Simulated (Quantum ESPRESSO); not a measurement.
**Core-hole calculation of the Nd L₃ edge in NdS2 (P4/nmm)**

Aim: the near-edge shape at the Nd L₃ edge of NdS2 (P4/nmm), and what the core hole does to it.

Calculated with Quantum ESPRESSO 7.5; X-ray absorption near-edge structure, plane-wave PAW LDA, one-electron final states by a Lanczos continued fraction, without spin-orbit coupling.

### 1. The starting structure

The structure is tetragonal, space group P4/nmm (No. 129). Conventional cell: a = 4.022 Å, b = 4.022 Å, c = 8.031 Å, α = 90.00°, β = 90.00°, γ = 90.00°. Nearest to Nd lie 9 S at 2.92 to 2.98 Å. Nearest to S lie 5 Nd at 2.92 to 2.94 Å. S has 4 S at 2.84 Å and 4 Nd at 2.98 Å nearest. Farther neighbours and most contacts between anions are not listed.

### 2. Ground state of the crystal

A plain self-consistent run shows whether there is a gap, which decides the set-up of the core-hole run.

scf.in

```
&control
   calculation='scf', prefix='x', pseudo_dir='../pp', outdir='tmp', tprnfor=.true.
/
&system
   ibrav=0, nat=6, ntyp=3, nbnd=28
   ecutwfc=40, ecutrho=230
   occupations='smearing', smearing='mv', degauss=0.015
/
&electrons
   conv_thr=6.0e-08, electron_maxstep=120
   mixing_beta=0.5
/
ATOMIC_SPECIES
Nd3 1.0 Nd.lda-spdn-kjpaw.UPF
Nd 1.0 Nd.lda-spdn-kjpaw.UPF
S 1.0 S.lda-nl-kjpaw.UPF
CELL_PARAMETERS angstrom
  4.02200000 0.00000000 0.00000000
  0.00000000 4.02200000 0.00000000
  0.00000000 0.00000000 8.03100000
ATOMIC_POSITIONS crystal
Nd3  0.50000000 0.00000000 0.72700000
Nd   0.00000000 0.50000000 0.27300000
S    0.50000000 0.00000000 0.36400000
S    0.00000000 0.50000000 0.63600000
S    0.50000000 0.50000000 0.00000000
S    0.00000000 0.00000000 0.00000000
K_POINTS automatic
7 7 4 0 0 0
```

Nd.lda-spdn-kjpaw.ld1.in

```
&input
   title='Nd', zed=60., rel=1, iswitch=3, dft='PZ',
   config='[Xe] 4f3.0 5d1.0 6s1.5 6p0.5'
/
&inputp
   file_pseudopw='Nd.lda-spdn-kjpaw.UPF', author='',
   lpaw=.true.,
   pseudotype=3,
   lloc=-1,
   rcloc=2.0,
   which_augfun='PSQ',
   rmatch_augfun_nc=.true.,
   nlcc=.true.,
   new_core_ps=.true.,
   rcore=1.1,
   tm=.true.,
   lgipaw_reconstruction=.true., use_paw_as_gipaw=.true.
/
6
5S  1  0  2.00  0.00  1.40  1.70  0.0
6S  2  0  1.50  0.00  1.40  1.70  0.0
5P  2  1  6.00  0.00  1.40  1.90  0.0
6P  3  1  0.50  0.00  1.40  1.90  0.0
5D  3  2  1.00  0.00  1.40  1.80  0.0
5D  3  2  0.00  2.00  1.40  1.80  0.0
```

S.lda-nl-kjpaw.ld1.in

```
&input
   title='S', zed=16., rel=1, iswitch=3, dft='PZ',
   config='[Ne] 3s2 3p4 3d-1'
/
&inputp
   file_pseudopw='S.lda-nl-kjpaw.UPF', author='',
   lpaw=.true.,
   pseudotype=3,
   lloc=2,
   which_augfun='PSQ',
   rmatch_augfun_nc=.true.,
   nlcc=.true.,
   new_core_ps=.true.,
   rcore=1.5,
   tm=.true.,
   lgipaw_reconstruction=.true., use_paw_as_gipaw=.true.
/
5
3S  1  0  2.00  0.00  1.50  1.70  0.0
3S  1  0  0.00  6.00  1.50  1.70  0.0
3P  2  1  4.00  0.00  1.50  1.70  0.0
3P  2  1  0.00  3.00  1.50  1.70  0.0
3D  3  2  0.00  1.50  1.60  1.60  0.0
```

Started as:

```console
$ OMP_NUM_THREADS=1 mpirun --oversubscribe --bind-to none -np 4 pw.x -nk 4 -in scf.in > scf.out
```

Log:

```text
     [... banner and references ...]
using ibrav=0 with symmetry is DISCOURAGED, use correct ibrav instead

     G-vector sticks info
     --------------------

     Using Slab Decomposition

     bravais-lattice index     =            0
     lattice parameter (alat)  =       7.6005  a.u.
     unit-cell volume          =     876.6987 (a.u.)^3
     number of atoms/cell      =            6
     number of atomic types    =            3
     number of electrons       =        46.00
     number of Kohn-Sham states=           28
     kinetic-energy cutoff     =      40.0000  Ry
     charge density cutoff     =     230.0000  Ry
     scf convergence threshold =      6.0E-08
     mixing beta               =       0.5000
     number of iterations used =            8  plain     mixing
     Exchange-correlation= SLA  PZ   NOGX NOGC
                           (   1   1   0   0   0   0   0)

     celldm(1)=   7.600478  celldm(2)=   0.000000  celldm(3)=   0.000000
     celldm(4)=   0.000000  celldm(5)=   0.000000  celldm(6)=   0.000000

     crystal axes: (cart. coord. in units of alat)
               a(1) = (   1.000000   0.000000   0.000000 )
               a(2) = (   0.000000   1.000000   0.000000 )
               a(3) = (   0.000000   0.000000   1.996768 )

     reciprocal axes: (cart. coord. in units 2 pi/alat)
               b(1) = (  1.000000  0.000000  0.000000 )
               b(2) = (  0.000000  1.000000  0.000000 )
               b(3) = (  0.000000  0.000000  0.500809 )

     PseudoPot. #1 for Nd:     Pseudo is Projector augmented-wave + core cor, Zval = 11.0

     PseudoPot. #2 for Nd:     Pseudo is Projector augmented-wave + core cor, Zval = 11.0

     ../pp/S.lda-nl-kjpaw.UPF
     Pseudo is Projector augmented-wave + core cor, Zval =  6.0
     Shape of augmentation charge: PSQ
     Using radial grid of 1151 points,  4 beta functions with:
                l(1) =   0
                l(2) =   0
                l(3) =   1
                l(4) =   1
     Q(r) pseudized with 0 coefficients

     atomic species   valence    mass     pseudopotential
     Nd3              11.00     1.00000     Nd( 1.00)
     Nd               11.00     1.00000     Nd( 1.00)
     S                 6.00     1.00000     S ( 1.00)

      8 Sym. Ops. (no inversion) found ( 4 have fractional translation)

   Cartesian axes

     site n.     atom                  positions (alat units)
         1        Nd3    tau(   1) = (   0.5000000   0.0000000   1.4516502  )
         2        Nd     tau(   2) = (   0.0000000   0.5000000   0.5451176  )
         3        S      tau(   3) = (   0.5000000   0.0000000   0.7268235  )
         4        S      tau(   4) = (   0.0000000   0.5000000   1.2699443  )
         5        S      tau(   5) = (   0.5000000   0.5000000   0.0000000  )
         6        S      tau(   6) = (   0.0000000   0.0000000   0.0000000  )

     number of k points=    30  Marzari-Vanderbilt smearing, width (Ry)=  0.0150
                       cart. coord. in units 2pi/alat
        k(    1) = (   0.0000000   0.0000000   0.0000000), wk =   0.0102041
        k(    2) = (   0.0000000   0.0000000   0.1252023), wk =   0.0204082
        k(    3) = (   0.0000000   0.0000000  -0.2504047), wk =   0.0102041
        k(    4) = (   0.0000000   0.1428571   0.0000000), wk =   0.0408163
        k(    5) = (   0.0000000   0.1428571   0.1252023), wk =   0.0816327
[...]
k(   28) = (   0.4285714   0.4285714   0.0000000), wk =   0.0408163
        k(   29) = (   0.4285714   0.4285714   0.1252023), wk =   0.0816327
        k(   30) = (   0.4285714   0.4285714  -0.2504047), wk =   0.0408163

     Dense  grid:    51529 G-vectors     FFT dimensions: (  40,  40,  75)

     Smooth grid:    29929 G-vectors     FFT dimensions: (  32,  32,  64)

     Initial potential from superposition of free atoms

     starting charge      45.9553, renormalised to      46.0000
[...]
estimated scf accuracy    <       0.00004207 Ry

     iteration #  8     ecut=    40.00 Ry     beta= 0.50
     Davidson diagonalization with overlap
     ethr =  7.07E-08,  avg # of iterations =  2.1

     total energy              =   -1227.01793195 Ry
     estimated scf accuracy    <       0.00000098 Ry

     iteration #  9     ecut=    40.00 Ry     beta= 0.50
     Davidson diagonalization with overlap
     ethr =  2.13E-09,  avg # of iterations =  4.2

     total energy              =   -1227.01793247 Ry
     estimated scf accuracy    <       0.00000015 Ry

     iteration # 10     ecut=    40.00 Ry     beta= 0.50
     Davidson diagonalization with overlap
     ethr =  3.30E-10,  avg # of iterations =  2.0

     End of self-consistent calculation

          k = 0.0000 0.0000 0.0000 (  3751 PWs)   bands (ev):

   -28.1894 -28.1828  -9.5794  -9.2769  -9.2039  -9.2039  -9.1742  -9.1742
    -4.5706  -2.4389  -2.2153  -1.3141   4.9393   5.0146   5.0146   6.0951
     6.8627   7.2768   7.2768   8.3765   8.3765   9.1275   9.6319  10.0601
    10.0601  11.6399  12.0680  12.2216

          k = 0.0000 0.0000 0.1252 (  3763 PWs)   bands (ev):

   -28.1887 -28.1835  -9.5395  -9.3251  -9.2006  -9.2006  -9.1776  -9.1776
    -4.5009  -2.5994  -2.1447  -1.3140   4.9706   5.0215   5.0215   6.3482
[...]
10.0944  11.7128  11.9731  12.2774

          k = 0.0000 0.0000-0.2504 (  3742 PWs)   bands (ev):

[...]
10.1958  11.2696  12.3872  12.5301

          k = 0.0000 0.1429 0.0000 (  3753 PWs)   bands (ev):

[...]
10.1967  11.7812  11.7976  12.3557

          k = 0.0000 0.1429 0.1252 (  3742 PWs)   bands (ev):

[...]
10.4034  11.5463  12.0338  12.0909

          k = 0.0000 0.1429-0.2504 (  3758 PWs)   bands (ev):

[...]
k = 0.0000 0.2857 0.0000 (  3759 PWs)   bands (ev):

[...]
k = 0.0000 0.2857-0.2504 (  3746 PWs)   bands (ev):

[...]
k = 0.0000 0.4286-0.2504 (  3746 PWs)   bands (ev):

[...]
k = 0.1429 0.1429-0.2504 (  3766 PWs)   bands (ev):

[...]
k = 0.1429 0.2857-0.2504 (  3746 PWs)   bands (ev):

[...]
k = 0.1429 0.4286-0.2504 (  3742 PWs)   bands (ev):

[...]
k = 0.2857 0.2857-0.2504 (  3752 PWs)   bands (ev):

[...]
k = 0.2857 0.4286 0.1252 (  3731 PWs)   bands (ev):

[...]
k = 0.2857 0.4286-0.2504 (  3734 PWs)   bands (ev):

[...]
k = 0.4286 0.4286 0.0000 (  3752 PWs)   bands (ev):

[...]
12.5101  12.7883  14.0255  14.0873

          k = 0.4286 0.4286 0.1252 (  3729 PWs)   bands (ev):

[...]
12.7424  13.0345  13.2843  13.5541

          k = 0.4286 0.4286-0.2504 (  3714 PWs)   bands (ev):

   -28.1583 -28.1580  -9.4747  -9.4583  -9.4580  -9.4477  -9.2870  -9.2827
    -2.9993  -2.8338  -2.2296  -2.2057   3.5726   3.8105   5.8922   5.9152
     6.2401   6.3807   7.5413   7.6284   7.6356   7.8042  10.6040  11.0166
    12.7640  12.7943  13.3573  13.3744

     the Fermi energy is     9.3306 ev

!    total energy              =   -1227.01793247 Ry
     total all-electron energy =    -41653.719763 Ry
     estimated scf accuracy    <       0.00000002 Ry
     smearing contrib. (-TS)   =       0.00046354 Ry
     internal energy E=F+TS    =   -1227.01839602 Ry

     The total energy is F=E-TS. E is the sum of the following terms:
     one-electron contribution =       6.50494395 Ry
     hartree contribution      =      22.56340564 Ry
     xc contribution           =    -156.97786129 Ry
     ewald contribution        =    -200.69934762 Ry
     one-center paw contrib.   =    -898.40953670 Ry

     convergence has been achieved in  10 iterations

     Forces acting on atoms (cartesian axes, Ry/au):

     atom    1 type  1   force =     0.00000000    0.00000000   -0.00749555
     atom    2 type  2   force =     0.00000000    0.00000000    0.00748211
     atom    3 type  3   force =     0.00000000    0.00000000    0.00121077
     atom    4 type  3   force =     0.00000000    0.00000000   -0.00123082
     atom    5 type  3   force =     0.00000000    0.00000000    0.00001675
     atom    6 type  3   force =     0.00000000    0.00000000    0.00001675

     Total force =     0.010731     Total SCF correction =     0.000453

     XML data file, charge density, pseudopotentials, collected wavefunctions

=------------------------------------------------------------------------------=
   JOB DONE.
=------------------------------------------------------------------------------=
```

It took 13 s on 4 MPI ranks of Arm Neoverse V2, shared host; peak memory 0.14 GiB; 51 s of CPU time.

Absorbing atoms carry a label of their own (element plus a letter or digit), as the spectrum program needs them as separate species.

The mesh shows no gap, so the system is treated as a metal and the core electron is put at the Fermi level (neutral cell).

### 3. Spectrum without a core hole, Nd atom 1

Without a hole the spectrum is the empty density of states of the right symmetry on the absorber, weighted by matrix elements. It needs only the small cell and serves as the baseline.

The absorber has 1 S at 2.92 Å, 4 S at 2.94 Å and 4 S at 2.98 Å (9-fold, site symmetry 4mm).

xspectra.in

```
&input_xspectra
   calculation='xanes_dipole', edge='L3'
   prefix='x', outdir='tmp', xiabs=1, xe0=9.3306
   xonly_plot=.false., x_save_file='xanes.sav'
   xniter=3000, xcheck_conv=20, xerror=0.005
   xcoordcrys=.false., xepsilon(1)=1, xepsilon(2)=0, xepsilon(3)=0
/
&plot
   xnepoint=501, xemin=-10, xemax=70, terminator=.true., cut_occ_states=.true.
   xgamma=0.4
/
&pseudos
   filecore='../Nd.wfc'
/
&cut_occ
   cut_desmooth=0.1, cut_stepl=0.05, cut_stepu=0.05, cut_ierror=1e-5
/
6 6 3 0 0 0
```

Started as:

```console
$ OMP_NUM_THREADS=1 mpirun --oversubscribe --bind-to none -np 4 xspectra.x -nk 4 -in xspectra.in > xspectra.out
```

Log:

```text
     [... banner and references ...]
Reading input_file

     calculation: xanes_dipole

     xepsilon  [cartesian coordinates]:   1.000000   0.000000   0.000000

     xonly_plot: FALSE
        => complete calculation: Lanczos + spectrum plot

     filecore (core-wavefunction file): ../Nd.wfc

     main plot parameters:
        cut_occ_states: TRUE
        gamma_mode:  constant
        -> using xgamma [eV]:  0.40
        xemin [eV]: -10.00
        xemax [eV]:  70.00
        xnepoint:  501
        xe0 [eV]:   9.330600 (energy zero read in input file)

[...]
Results of STEP 1 successfully written in x_save_file
     x_save_file name:
     ->  xanes.sav
     x_save_file version:  2

     ... End STEP 1 ...

     ... Begin STEP 2 ...

     The spectrum is calculated using the following parameters:
        xe0 [eV]:    9.3306
        the occupied states are elimintate from the spectrum
        xemin [eV]: -10.00
        xemax [eV]:  70.00
        xnepoint:  501
        constant broadening parameter [eV]:    0.400
        Core level energy [eV]:  -6208.
         (from electron binding energy of neutral atoms in X-ray data booklet)

     Cross-section successfully written in xanes.dat

     ... End STEP 2 ...

                                END JOB XSpectra
```

The job ended after 2.3 min (4 MPI ranks; peak memory 0.1 GiB).

The core hole lives too briefly for so narrow a line (tabulated full width 3.6 eV). The run keeps xgamma small, and the tables are broadened afterwards: Lorentzian half width 1.82 eV (not a setting of the program: the run's 0.4 eV curve was folded afterwards with a further Lorentzian).

The Nd L₃ spectrum, Nd atom 1, no core hole (energy from the energy zero of the input (xe0, at the border of filled and empty states); intensity scaled to a mean of 1 over the first 20 eV; folded afterwards to Lorentzian half width 1.82 eV; the points at xe0, where the cut of filled states can leave a spike, are interpolated; polarised curves are means over the symmetry-equivalent atoms):

| E (eV) | isotropic | ε ⊥ c | ε ∥ c |
| --- | --- | --- | --- |
| -2.0 | 0.23 | 0.23 | 0.22 |
| -1.5 | 0.27 | 0.27 | 0.26 |
| -1.0 | 0.31 | 0.32 | 0.30 |
| -0.5 | 0.37 | 0.38 | 0.36 |
| 0.0 | 0.45 | 0.46 | 0.43 |
| 0.5 | 0.55 | 0.56 | 0.53 |
| 1.0 | 0.68 | 0.69 | 0.66 |
| 1.5 | 0.84 | 0.85 | 0.82 |
| 2.0 | 1.04 | 1.05 | 1.03 |
| 2.5 | 1.28 | 1.27 | 1.28 |
| 3.0 | 1.50 | 1.49 | 1.53 |
| 3.5 | 1.70 | 1.68 | 1.74 |
| 4.0 | 1.83 | 1.81 | 1.87 |
| 4.5 | 1.88 | 1.87 | 1.92 |
| 5.0 | 1.85 | 1.84 | 1.88 |
| 5.5 | 1.74 | 1.74 | 1.74 |
| 6.0 | 1.57 | 1.58 | 1.55 |
| 6.5 | 1.39 | 1.41 | 1.36 |
| 7.0 | 1.23 | 1.25 | 1.20 |
| 7.5 | 1.11 | 1.12 | 1.08 |
| 8.0 | 1.03 | 1.04 | 1.01 |
| 8.5 | 0.98 | 0.99 | 0.97 |
| 9.0 | 0.96 | 0.96 | 0.96 |
| 9.5 | 0.95 | 0.94 | 0.95 |
| 10.0 | 0.94 | 0.93 | 0.94 |
| 10.5 | 0.93 | 0.92 | 0.94 |
| 11.0 | 0.91 | 0.91 | 0.92 |
| 11.5 | 0.89 | 0.89 | 0.90 |
| 12.0 | 0.86 | 0.86 | 0.86 |
| 12.5 | 0.83 | 0.83 | 0.82 |
| 13.0 | 0.79 | 0.80 | 0.79 |
| 13.5 | 0.77 | 0.77 | 0.77 |
| 14.0 | 0.75 | 0.75 | 0.75 |
| 14.5 | 0.74 | 0.74 | 0.75 |
| 15.0 | 0.73 | 0.73 | 0.74 |
| 15.5 | 0.72 | 0.72 | 0.72 |
| 16.0 | 0.71 | 0.70 | 0.71 |
| 16.5 | 0.69 | 0.69 | 0.69 |
| 17.0 | 0.68 | 0.68 | 0.68 |
| 17.5 | 0.67 | 0.67 | 0.68 |
| 18.0 | 0.67 | 0.67 | 0.68 |
| 18.5 | 0.67 | 0.67 | 0.68 |
| 19.0 | 0.68 | 0.67 | 0.68 |
| 19.5 | 0.68 | 0.68 | 0.69 |
| 20.0 | 0.69 | 0.69 | 0.69 |
| 20.5 | 0.70 | 0.70 | 0.70 |
| 21.0 | 0.70 | 0.70 | 0.70 |
| 21.5 | 0.70 | 0.71 | 0.69 |
| 22.0 | 0.70 | 0.71 | 0.69 |
| 22.5 | 0.70 | 0.71 | 0.68 |
| 23.0 | 0.70 | 0.70 | 0.68 |
| 23.5 | 0.70 | 0.71 | 0.68 |
| 24.0 | 0.70 | 0.71 | 0.69 |
| 24.5 | 0.71 | 0.72 | 0.70 |
| 25.0 | 0.73 | 0.74 | 0.71 |
| 25.5 | 0.75 | 0.76 | 0.74 |
| 26.0 | 0.77 | 0.78 | 0.76 |
| 26.5 | 0.78 | 0.79 | 0.78 |
| 27.0 | 0.79 | 0.79 | 0.79 |
| 27.5 | 0.78 | 0.78 | 0.79 |
| 28.0 | 0.77 | 0.76 | 0.78 |
| 28.5 | 0.75 | 0.74 | 0.77 |
| 29.0 | 0.74 | 0.73 | 0.76 |
| 29.5 | 0.74 | 0.72 | 0.76 |
| 30.0 | 0.74 | 0.73 | 0.76 |
| 30.5 | 0.74 | 0.73 | 0.76 |
| 31.0 | 0.75 | 0.75 | 0.77 |
| 31.5 | 0.77 | 0.76 | 0.78 |
| 32.0 | 0.78 | 0.78 | 0.79 |

Main maxima below 30 eV (height): 4.6 eV (1.89) and 27.0 eV (0.79). At an L edge the dipole rule selects empty d (and weakly s) states on the absorber, and the strong line at the onset measures the empty part of its d band.

### 4. Supercell without a hole, the energy reference

The photon energy needs a difference of total energies, so the cell and mesh of the coming hole run are first run without a hole.

scf.in

```
&control
   calculation='scf', prefix='x', pseudo_dir='../pp', outdir='tmp', tprnfor=.true.
/
&system
   ibrav=0, nat=12, ntyp=2, nbnd=57
   ecutwfc=40, ecutrho=230
   occupations='smearing', smearing='mv', degauss=0.015
/
&electrons
   conv_thr=1.2e-07, electron_maxstep=120
   mixing_beta=0.5
/
ATOMIC_SPECIES
Nd 1.0 Nd.lda-spdn-kjpaw.UPF
S 1.0 S.lda-nl-kjpaw.UPF
CELL_PARAMETERS angstrom
  -4.02200000 4.02200000 0.00000000
  -4.02200000 -4.02200000 0.00000000
  4.02200000 0.00000000 8.03100000
ATOMIC_POSITIONS crystal
Nd   0.11350000 0.11350000 0.72700000
Nd   0.61350000 0.61350000 0.72700000
Nd   0.38650000 0.88650000 0.27300000
Nd   0.88650000 0.38650000 0.27300000
S    0.93200000 0.93200000 0.36400000
S    0.43200000 0.43200000 0.36400000
S    0.56800000 0.06800000 0.63600000
S    0.06800000 0.56800000 0.63600000
S    0.00000000 0.50000000 0.00000000
S    0.50000000 0.00000000 0.00000000
S    0.00000000 0.00000000 0.00000000
S    0.50000000 0.50000000 0.00000000
K_POINTS automatic
5 5 5 0 0 0
```

Started as:

```console
$ OMP_NUM_THREADS=1 mpirun --oversubscribe --bind-to none -np 4 pw.x -nk 4 -in scf.in > scf.out
```

Log:

```text
     [... banner and references ...]
[banner, memory and clock lines left out]
Found identity + ( -0.5000 -0.5000  0.0000) symmetry
     This is a supercell, fractional translations are disabled
     using ibrav=0 with symmetry is DISCOURAGED, use correct ibrav instead

     G-vector sticks info

     bravais-lattice index     =            0
     lattice parameter (alat)  =      10.7487  a.u.
     unit-cell volume          =    1753.3974 (a.u.)^3
[...]
atom    1 type  1   force =    -0.00000310   -0.00000000   -0.00555960
     atom    2 type  1   force =     0.00000310    0.00000000   -0.00555960
     atom    3 type  1   force =    -0.00000000    0.00000310    0.00555960
[...]
atom   11 type  2   force =     0.00000000    0.00000000    0.00000000
     atom   12 type  2   force =     0.00000000    0.00000000    0.00000000

     Total force =     0.011259     Total SCF correction =     0.000929

     XML data file, charge density, pseudopotentials, collected wavefunctions
[key lines of the parts left out:]
!    total energy              =   -2454.03651132 Ry
the Fermi energy is     9.4331 ev
convergence has been achieved in  11 iterations
```

Run time: 52 s. Hardware: 4 MPI ranks; peak memory 0.25 GiB; 3.4 min of CPU time.

Reference energy: -1133455.466 eV with the cores included.

[end of part 1 of 3]

[Banner, clock and machine lines of the logs are left out without a mark of their own.]

[Logs are printed without paths, hosts, clocks, repeated set-up lines and the standing remarks that a program may print on its own settings, such as how far it seeks lower states.]

[Hosts, paths, dates, database ids (printed as entryN), source tags and the programs' standing remarks are cut or masked in the printed files.]

[Lists of maxima count a maximum above −3 eV only where it reaches 4 % of the highest in the window and stands out from its surroundings by 2 % of it (1.5 % where it reaches 55 %); shoulders and weaker maxima are passed over, and of the rest the first, up to two pre-edge ones and the few strongest are named.]
